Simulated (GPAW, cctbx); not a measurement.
# Reading charge transfer from structure factors

Li2ScBr4, I4/mmm (no. 139), a = 5.4353 Å, b = 5.4353 Å, c = 11.5613 Å, α = 90.00°, β = 90.00°, γ = 90.00°.

```
atom  mult.  x    y       z
 Br1      4  0  1/2       0
 Br2      4  0    0  0.2402
 Sc1      2  0    0       0
 Li1      4  0  1/2     1/4
```

The start was made by putting kin elements into a known structure type; the compound need not exist, or be stable, in this form.

Absolute values of the static structure factors of the conventional cell from DFT (PBE, GPAW) against free spherical atoms, in electrons:

| hkl | d (Å) | free atoms | crystal |
| --- | --- | --- | --- |
| 002 | 5.781 | 29.46 | 29.49 |
| 101 | 4.919 | 44.59 | 44.78 |
| 110 | 3.843 | 26.62 | 26.74 |
| 112 | 3.200 | 197.18 | 197.84 |
| 103 | 3.144 | 11.00 | 10.87 |
| 004 | 2.890 | 267.65 | 268.49 |
| 200 | 2.718 | 266.21 | 266.79 |
| 202 | 2.459 | 23.93 | 24.06 |
| 211 | 2.379 | 36.31 | 36.41 |
| 114 | 2.310 | 19.25 | 19.30 |

**Question.** Which way does charge move, and which reflections show it best?

Project each element's phase sum on the total phase. |F| rises if density moves to atoms that scatter in phase and falls if it moves to atoms that scatter against it; the rule is for low angles, since changes of shape take over beyond. Where all elements are in phase the terms compete, and the compactness of the donor's and the acceptor's density matters too.

| hkl | Br in phase | Sc in phase | Li in phase | change (e) | (%) |
| --- | --- | --- | --- | --- | --- |
| 002 | 0.0 | +2.0 | -4.0 | +0.03 | +0.1 |
| 101 | +0.2 | +2.0 | 0.0 | +0.19 | +0.4 |
| 110 | 0.0 | +2.0 | -4.0 | +0.12 | +0.5 |
| 112 | +8.0 | -2.0 | -4.0 | +0.66 | +0.3 |
| 103 | -0.7 | +2.0 | 0.0 | -0.13 | -1.2 |
| 004 | +7.9 | +2.0 | +4.0 | +0.83 | +0.3 |
| 200 | +8.0 | +2.0 | +4.0 | +0.57 | +0.2 |
| 202 | 0.0 | +2.0 | -4.0 | +0.13 | +0.6 |

Low-angle reflections that set elements apart and change by more than 0.05 e: 101, 110, 112, 103 and 202 (002 hardly moves and tells little). The signs fit a gain of density on Br and a loss on Sc and Li, apart from 101. The best witness is 103, -1.2 %, where Br enters with -0.7. The real-space density agrees: Voronoi charges Br -0.10, Sc +0.14, Li +0.14 e. The shortest bond, Br–Sc, has Δρ = +0.03 e/Å³ at its midpoint.

Wall times of the underlying runs (Li2ScBr4), on shared hosts:

| program | run | level | atoms | k-mesh | cutoff | hardware | wall time |
| --- | --- | --- | --- | --- | --- | --- | --- |
| GPAW | relaxation | PBE | 7 | 3×3×3 | 670 eV | 4 MPI ranks of Arm Neoverse V2 | 67 s |
| GPAW | SCF and density | PBE | 7 | 4×4×4 | 550 eV | 4 MPI ranks of Arm Neoverse V2 | 21 s |
| cctbx | structure factors | – | – | – | – | 1 thread of Arm Neoverse V2 | 0.28 s |

Each time is that of one step. Some steps read the files of earlier runs, which need not all be listed here.

[Outputs are excerpts: Python notices, other lines and further rows are left out; steps that failed or that the build refused (PBEsol, TPSS) are not shown.]

[Logs are printed without paths, hosts, clocks, repeated set-up lines and the standing remarks that a program may print on its own settings, such as how far it seeks lower states.]
